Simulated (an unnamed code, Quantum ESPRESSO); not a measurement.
Entries from a set of simulations; values are calculated unless marked as measured.

```xyz
4
Lattice="4.151 0.000 0.000 0.000 4.151 0.000 0.000 0.000 5.870" Properties=species:S:1:pos:R:3 pbc="T T T" subject="Evanescent states of CaSe, rock salt type, lattice constant set to 5.87 Å" method="plane-wave DFT, LDA, PseudoDojo norm-conserving pseudopotentials (and 2 further levels or steps)" program="Quantum ESPRESSO 7.5 and the unnamed code" settings_of_one_run="cutoff 78 Ry, fixed occupations, nbnd 30, SCF threshold 1.00e-9 Ry, dojo-sr-lda-0.4.1-standard potentials, 6×6×6 k-mesh, mpi ranks 2, pools 2, omp threads 1" notes="The structure was built from a prototype and need not be the compound’s stable phase. A semilocal gap is too small, often by a third to a half and by more in narrow-gap crystals, so real barriers decay faster. Spin-orbit coupling is left out; depending on the atoms that carry the levels of interest, it can split and shift them by tens to hundreds of meV." gap_on_the_scf_mesh="1.82 eV" smallest_kappa_at_mid_gap_among_the_four_k_points_at_the_zone_centre="0.162 Å⁻¹" peak_of_the_smallest_kappa_in_the_stop_band_at_the_zone_centre="0.178 Å⁻¹" peak_of_the_smallest_kappa_in_the_stop_band_at_1_over_2_0="0.536 Å⁻¹" peak_of_the_smallest_kappa_in_the_stop_band_at_1_over_2_1_over_2="0.247 Å⁻¹" peak_of_the_smallest_kappa_in_the_stop_band_at_1_over_4_0="0.352 Å⁻¹" energy_of_the_peak_at_the_zone_centre_over_the_highest_filled_level="1.44 eV" peak_at_the_zone_centre_by_dft="0.178 Å⁻¹"
Ca    0.000    0.000    0.000
Se    2.075    2.075    0.000
Ca    2.075    2.075    2.935
Se    0.000    0.000    2.935
```

Measured cost of this study's runs, whether or not they are used above (LDA, CaSe, 4 atoms), on shared hosts:

| program | run | k-mesh | cutoff | hardware | runs | wall time |
| --- | --- | --- | --- | --- | --- | --- |
| unnamed code | SCF and transmission | 6×6×6 | 420 eV | 2 threads of AMD EPYC 9R45 (Zen 5) | 1 | 11 s |

Each time is that of one step. Some steps read the files of earlier runs, which need not all be listed here.

[Logs are printed without paths, hosts, clocks, repeated set-up lines and the standing remarks that a program may print on its own settings, such as how far it seeks lower states.]

[Hosts, paths, dates, database ids (printed as entryN), source tags and the programs' standing remarks are cut or masked in the printed files.]

[Maps of the electrostatic potential energy from the unnamed code leave out the sawtooth potential of an applied field or a dipole correction, so their vacuum need not be flat; planar profiles and work functions include it.]
